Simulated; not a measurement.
# I(V) of Pd(111) / 5.0 Å / 1 layer Ir(111) / 4.5 Å / Pd(111), part 2 of 2

How does Pd(111) / 5.0 Å / 1 layer Ir(111) / 4.5 Å / Pd(111) conduct as the bias rises, and where does the voltage fall?

unnamed code; plane-wave DFT, PBE, PAW files; density and current solved under bias between two reservoirs (Landauer), atoms on ideal sites; PAW set soft_1.

So far. Step 2 (With a voltage probe of 50 meV): The biased cycles converged, and the potential of a lead differs from one period to the next by at most 26 meV, within some hundredths of an eV as wanted.

**3. Coherent transport alone**

The probe is taken away, which leaves coherent transport: elastic scattering and the film's resonances stay, the loss of phase and energy in the film goes, and states bound in the film are filled by rule, by the side they lie on.

Input file input.yaml:

```yaml
crystal:
  lattice:
    - [2.7505039575, 0.0, 0.0]
    - [-1.3752519787, 2.3820063004, 0.0]
    - [0.0, 0.0, 68.4155415419]
  atoms:
    - { symbol: Pd, position: [0.0, 0.0, 0.1023159335] }
    - { symbol: Pd, position: [0.3333333333, 0.6666666667, 0.1351414732] }
    - { symbol: Pd, position: [0.6666666667, 0.3333333333, 0.167967013] }
    - { symbol: Pd, position: [0.0, 0.0, 0.2007925527] }
    - { symbol: Pd, position: [0.3333333333, 0.6666666667, 0.2336180924] }
    - { symbol: Pd, position: [0.6666666667, 0.3333333333, 0.2664436322] }
    - { symbol: Pd, position: [0.0, 0.0, 0.2992691719] }
    - { symbol: Pd, position: [0.3333333333, 0.6666666667, 0.3320947116] }
    - { symbol: Pd, position: [0.6666666667, 0.3333333333, 0.3649202514] }
    - { symbol: Pd, position: [0.0, 0.0, 0.3977457911] }
    - { symbol: Pd, position: [0.3333333333, 0.6666666667, 0.4305713308] }
    - { symbol: Ir, position: [0.6666666667, 0.3333333333, 0.5036541405] }
    - { symbol: Pd, position: [0.0, 0.0, 0.5694286692] }
    - { symbol: Pd, position: [0.3333333333, 0.6666666667, 0.6022542089] }
    - { symbol: Pd, position: [0.6666666667, 0.3333333333, 0.6350797486] }
    - { symbol: Pd, position: [0.0, 0.0, 0.6679052884] }
    - { symbol: Pd, position: [0.3333333333, 0.6666666667, 0.7007308281] }
    - { symbol: Pd, position: [0.6666666667, 0.3333333333, 0.7335563678] }
    - { symbol: Pd, position: [0.0, 0.0, 0.7663819076] }
    - { symbol: Pd, position: [0.3333333333, 0.6666666667, 0.7992074473] }
    - { symbol: Pd, position: [0.6666666667, 0.3333333333, 0.832032987] }
    - { symbol: Pd, position: [0.0, 0.0, 0.8648585268] }
    - { symbol: Pd, position: [0.3333333333, 0.6666666667, 0.8976840665] }
kpoints:
  mp_grid: { grid: [8, 8, 1] }
hamiltonian:
  xc: pbe
  pseudopotentials: { kind: paw, paw: { folder: soft_1 } }
scf:
  occupations: { method: fermi_dirac, width: 0.1 }
  max_iter: 80
output:
  current_voltage:
    leads: [[4, 5], [16, 17]]
    bias: [0.5]
    kmesh: [16, 16]
    de: 0.036
    electrode_ends: [10, 12]
  write_potential: true
  write_density: true
  volumetric_format: npy
```

On the command line:

```
$ dft run input.yaml --threads 4 --pin off --max-ram 15360MiB --backend cpu --events-out ev --progress --plain --runs-dir out
```

Numbers of over 12 decimals in the logs are rounded to 6 here.

Output:

```text
[...]
Crystal: 23 atoms, lattice volume = 448.239 Å³
Basis set: ecut = 420 eV, 8767 PW (Γ)
Bands: 248, of which v1, the nominal top of the filled ones, is band 207 counted from 1 (206 counted from 0)
Symmetry: 6 space group operations
[...]
k-points: 10 of 64 (time reversal used)
[...]
SCF iter   1: F=—  HF=-165366.101028 eV  |F-HF|=—  |Δ(HF+E_count)|=         —  Δρ=1.55e-1  dr2=9.97e2  ethr=3.10e-3  ⟨swp⟩=5.7  Hψ=8991  notcnv=0  defer=51
[...]
SCF iter  15: F=-165336.854665 eV  HF=-165336.854665 eV  |F-HF|=6.41e-8  |Δ(HF+E_count)|=   8.03e-9  Δρ=2.56e-6  dr2=6.88e-8  ethr=2.42e-11  ⟨swp⟩=11.4  Hψ=10254  notcnv=0
SCF 1 converged in 15 iterations: F = -165336.854665 eV  dr2 = 6.88e-8
[...]
bias +0 V, iteration  1: dr2 2.04e-1 eV, mean Fermi level 13.7396 eV
bias +0 V, iteration  2: dr2 4.79e-3 eV, mean Fermi level 13.7364 eV
bias +0 V, iteration  3: dr2 3.50e-3 eV, mean Fermi level 13.7419 eV
bias +0 V, iteration  4: dr2 3.48e-4 eV, mean Fermi level 13.7395 eV
bias +0 V, iteration  5: dr2 2.94e-5 eV, mean Fermi level 13.7397 eV
bias +0 V, iteration  6: dr2 5.86e-6 eV, mean Fermi level 13.7399 eV
bias +0 V, iteration  7: dr2 2.29e-6 eV, mean Fermi level 13.7398 eV
bias +0 V, iteration  8: dr2 2.16e-7 eV, mean Fermi level 13.7398 eV
bias +0 V, iteration  9: dr2 3.43e-8 eV, mean Fermi level 13.7398 eV
bias +0.5 V, iteration  1: dr2 2.58e3 eV, mean Fermi level 13.8053 eV
bias +0.5 V, iteration  2: dr2 7.35e2 eV, mean Fermi level 13.7508 eV
bias +0.5 V, iteration  3: dr2 2.77e1 eV, mean Fermi level 13.7620 eV
bias +0.5 V, iteration  4: dr2 3.64e0 eV, mean Fermi level 13.7551 eV
bias +0.5 V, iteration  5: dr2 1.14e-1 eV, mean Fermi level 13.7517 eV
bias +0.5 V, iteration  6: dr2 2.75e-2 eV, mean Fermi level 13.7510 eV
bias +0.5 V, iteration  7: dr2 8.41e-3 eV, mean Fermi level 13.7514 eV
bias +0.5 V, iteration  8: dr2 1.44e-4 eV, mean Fermi level 13.7516 eV
bias +0.5 V, iteration  9: dr2 3.26e-5 eV, mean Fermi level 13.7515 eV
bias +0.5 V, iteration 10: dr2 3.12e-6 eV, mean Fermi level 13.7514 eV
bias +0.5 V, iteration 11: dr2 1.14e-6 eV, mean Fermi level 13.7515 eV
bias +0.5 V, iteration 12: dr2 1.52e-7 eV, mean Fermi level 13.7515 eV
bias +0.5 V, iteration 13: dr2 4.31e-8 eV, mean Fermi level 13.7514 eV
transmission: 117 of 1170 steps passed
transmission: 234 of 1170 steps passed
[...]
transmission: 1200 of 1200 steps passed
[...]
SCF converged after 15 iterations
Free energy (F): -165336.854665 eV
[...]
Internal energy: -165335.353296 eV  (E = F + TS)
E sigma→0 (E₀):  -165336.103981 eV
Entropy (-TS):   -1.501369 eV (-65.277 meV/atom)
Fermi energy:    13.736733 eV
[...]
--- Band table (eV; the first three rows and the last of 10) ---
  k-point 0: bands = [... 203 lower, 12.9923, 12.9926, 12.9926, 13.0809, 13.1302, 13.2341, 13.2341, 13.2344, ... 37 higher]
  k-point 1: bands = [... 203 lower, 12.8061, 12.8062, 12.8349, 13.0140, 13.0143, 13.0704, 13.1294, 13.2520, ... 37 higher]
  k-point 2: bands = [... 203 lower, 12.9421, 13.0660, 13.0661, 13.2081, 13.2308, 13.2754, 13.2755, 13.4949, ... 37 higher]
  k-point 9: bands = [... 203 lower, 13.6756, 13.6761, 13.6898, 13.6899, 18.5564, 18.5564, 18.6139, 18.6140, ... 37 higher]
--- Current–voltage curve ---
[...]
electrodes : end at 29.46 and 38.96 Å
  density    : 278 bands, filled at a thermal energy of 1.000e-1 eV; current at 300 K
[...]
+0.5     5.8857e-7           4.4238e-7            5.8965e-7      2.4423e-10     +0.497           6.60e-3           25.9   13
  At 0 V the conductance is 8.5600e-7 S, 1.3065e13 S/m².
  At 0.5 V, more electrons lie in bound states, which couple to no lead and are filled by their side, than have moved since 0 V: before a thin film that holds them the field can be low. See output.current_voltage.electrode_ends.
```

The job ended after 4.5 min (4 threads of Intel Xeon Platinum 8375C at 2.90GHz (Ice Lake), shared host; peak memory 3.2 GiB; 14 min of CPU time).

Numbers from this step:

| Item | Value |
| --- | --- |
| conductance at 0 V | 1.31e13 S/m² |
| conductance at 0 V per cell | 0.01105 G₀ |
| current at 0.5 V | 5.89e-7 A |
| voltage drop at 0.5 V | 0.4968 V |
| I/V at the lowest positive bias, per cell | 0.01519 G₀ |

Cell area 6.552 Å². Current through one cell, I against bias:

| bias (V) | current through one cell, I (μA) |
| --- | --- |
| 0.000 | 0 |
| 0.500 | 0.589 |

Curves for up to five of the biases; the window between the two Fermi levels is ±V/2. Transmission per spin, zone mean against energy, zero at the mean Fermi level; read off at these points:

| energy (eV) | 0 V | 0.5 V |
| --- | --- | --- |
| -0.540 | - | 0.0789 |
| -0.504 | - | 0.0547 |
| -0.468 | - | 0.0382 |
| -0.432 | - | 0.0372 |
| -0.396 | - | 0.0376 |
| -0.360 | - | 0.0441 |
| -0.324 | - | 0.0183 |
| -0.288 | 0.0368 | 0.0340 |
| -0.252 | 0.0396 | 0.0175 |
| -0.216 | 0.0364 | 0.0242 |
| -0.180 | 0.0385 | 0.0114 |
| -0.144 | 0.0225 | 0.00998 |
| -0.108 | 0.0181 | 0.00986 |
| -0.072 | 0.0175 | 0.0105 |
| -0.036 | 0.0246 | 0.0132 |
| 0.000 | 0.00780 | 0.0200 |
| 0.036 | 0.00642 | 0.0184 |
| 0.072 | 0.00698 | 0.0222 |
| 0.108 | 0.00818 | 0.0210 |
| 0.144 | 0.0111 | 0.0130 |
| 0.180 | 0.0158 | 0.00675 |
| 0.216 | 0.0168 | 0.0156 |
| 0.252 | 0.0206 | 0.00526 |
| 0.288 | 0.0193 | 0.00254 |
| 0.324 | - | 0.00221 |
| 0.360 | - | 0.00218 |
| 0.396 | - | 0.00227 |
| 0.432 | - | 0.00246 |
| 0.468 | - | 0.00273 |
| 0.504 | - | 0.00305 |
| 0.540 | - | 0.00346 |

Open channels of the leads at 0 V, zone mean against energy, zero at the Fermi level:

| energy (eV) | channels left | channels right |
| --- | --- | --- |
| -0.288 | 1.95 | 1.95 |
| -0.252 | 1.95 | 1.95 |
| -0.216 | 1.97 | 1.97 |
| -0.180 | 1.92 | 1.92 |
| -0.144 | 1.83 | 1.83 |
| -0.108 | 1.78 | 1.78 |
| -0.072 | 1.59 | 1.59 |
| -0.036 | 1.41 | 1.41 |
| 0.000 | 1.20 | 1.18 |
| 0.036 | 1.11 | 1.11 |
| 0.072 | 0.988 | 0.988 |
| 0.108 | 0.965 | 0.965 |
| 0.144 | 1.01 | 1.01 |
| 0.180 | 0.777 | 0.777 |
| 0.216 | 0.754 | 0.754 |
| 0.252 | 0.648 | 0.648 |
| 0.288 | 0.496 | 0.496 |

The Hartree potential energy less that at 0 V, planar mean, 0.5 V by z:

| z (Å) | Hartree potential energy less that at 0 V, planar mean, 0.5 V (eV) |
| --- | --- |
| 0.0 | 0.00956 |
| 2.5 | 0.124 |
| 5.0 | 0.236 |
| 7.5 | 0.261 |
| 10.0 | 0.262 |
| 12.5 | 0.261 |
| 15.0 | 0.261 |
| 17.5 | 0.260 |
| 20.0 | 0.260 |
| 22.5 | 0.261 |
| 25.0 | 0.261 |
| 27.5 | 0.261 |
| 30.0 | 0.262 |
| 32.5 | -0.0570 |
| 35.0 | -0.171 |
| 37.5 | -0.220 |
| 40.0 | -0.235 |
| 42.5 | -0.236 |
| 45.0 | -0.236 |
| 47.5 | -0.237 |
| 50.0 | -0.238 |
| 52.5 | -0.238 |
| 55.0 | -0.238 |
| 57.5 | -0.238 |
| 60.0 | -0.239 |
| 62.5 | -0.236 |
| 65.0 | -0.147 |
| 67.5 | -0.0325 |

The conductance at 0 V is 1.3e13 S/m², 23 % under the 1.7e13 S/m² of the last finished run.

**4. Outcome**

```yaml
conductance_at_0_v_with_the_probe: 1.7e13 S/m²
current_density_at_0p5_v_with_the_probe: 1.13e13 A/m²
voltage_drop_at_0p5_v_with_the_probe: 0.496 V
```

In words: With the voltage probe the junction passes 1.1e13 A/m² at 0.5 V and has a conductance of 1.7e13 S/m² at 0 V. With 0.014 G0 per surface cell the junction is in the tunnelling regime. 99.2 % of the bias falls between the cuts in the two leads at 0.5 V, the rest at the reservoirs. The conductance at 0 V is 0.75 times I/V at 0.5 V: with the probe the transmission lists the coherent part alone, so this isn't traced here. On every other k-point the current with the probe differs by up to 32 % (at 0.5 V), so the mesh isn't converged. On every other k-point the current without the probe differs by up to 25 % (at 0.5 V), so the mesh isn't converged. With the voltage probe the current at 0.5 V is 1.26 times that of coherent transport alone, a difference no larger than the currents' own change on the half mesh. Spin-orbit coupling is left out, which matters for Ir. Ir(111) is stretched by 1.3 % in plane to fit Pd(111).

[Logs are printed without paths, hosts, clocks, repeated set-up lines and the standing remarks that a program may print on its own settings, such as how far it seeks lower states.]

[Hosts, paths, dates, database ids (printed as entryN), source tags and the programs' standing remarks are cut or masked in the printed files.]
